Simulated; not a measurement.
# Calculated records

```cif
data_vge2as4
_symmetry_space_group_name_H-M 'P 1'
_symmetry_Int_Tables_number 1
_cell_length_a 3.6597
_cell_length_b 3.6597
_cell_length_c 28.0381
_cell_angle_alpha 90.000
_cell_angle_beta 90.000
_cell_angle_gamma 120.000
_cell_volume 325.21
loop_
_atom_site_label
_atom_site_type_symbol
_atom_site_fract_x
_atom_site_fract_y
_atom_site_fract_z
_atom_site_occupancy
As1 As 0.00000 0.00000 0.32099 1
Ge2 Ge 0.33333 0.66667 0.36326 1
As3 As 0.33333 0.66667 0.45005 1
V4 V 0.00000 0.00000 0.50000 1
As5 As 0.33333 0.66667 0.54995 1
Ge6 Ge 0.33333 0.66667 0.63674 1
As7 As 0.00000 0.00000 0.67901 1
_calc_subject 'VGe2As4 monolayer in a perpendicular field'
_calc_method 'plane-wave DFT, PBE-D3(BJ), built-in PAW (set soft_1); PAW set soft_1 (and 1 further level or step)'
_calc_program 'unnamed code'
_calc_settings_of_one_run 'cutoff 420 eV, 12×12×1 k-mesh, smearing width 0.02585 eV, collinear spin, 1 layers, stack VGe2As4 monolayer, PAW set soft 1, starting moments 0 0.01 -0.05 0.84 -0.05 0.01 0 μB'
_calc_cost '4 runs, 15 min in all on 4 threads of Arm Neoverse N1, shared host (the runs of this entry)'
_calc_notes 'The run is spin-polarised, with a total moment of 0.97 μB a cell (absolute 1.27). The program’s warnings: xc potential rough in thin density. Spin-orbit coupling is left out. The outer anions sit over the metal atoms, one of several polytypes of such layers and not the lowest for every compound.'
_calc_gap_without_field 'none'
_calc_work_function_upper_face '4.99 eV'
_calc_equivalent_conductor_thickness_atoms_held '12.3 Å'
```

[Logs are printed without paths, hosts, clocks, repeated set-up lines and the standing remarks that a program may print on its own settings, such as how far it seeks lower states.]

[Hosts, paths, dates, database ids (printed as entryN), source tags and the programs' standing remarks are cut or masked in the printed files.]

[Maps of the electrostatic potential energy from the program leave out the sawtooth potential of an applied field or a dipole correction, so their vacuum need not be flat; planar profiles and work functions include it.]
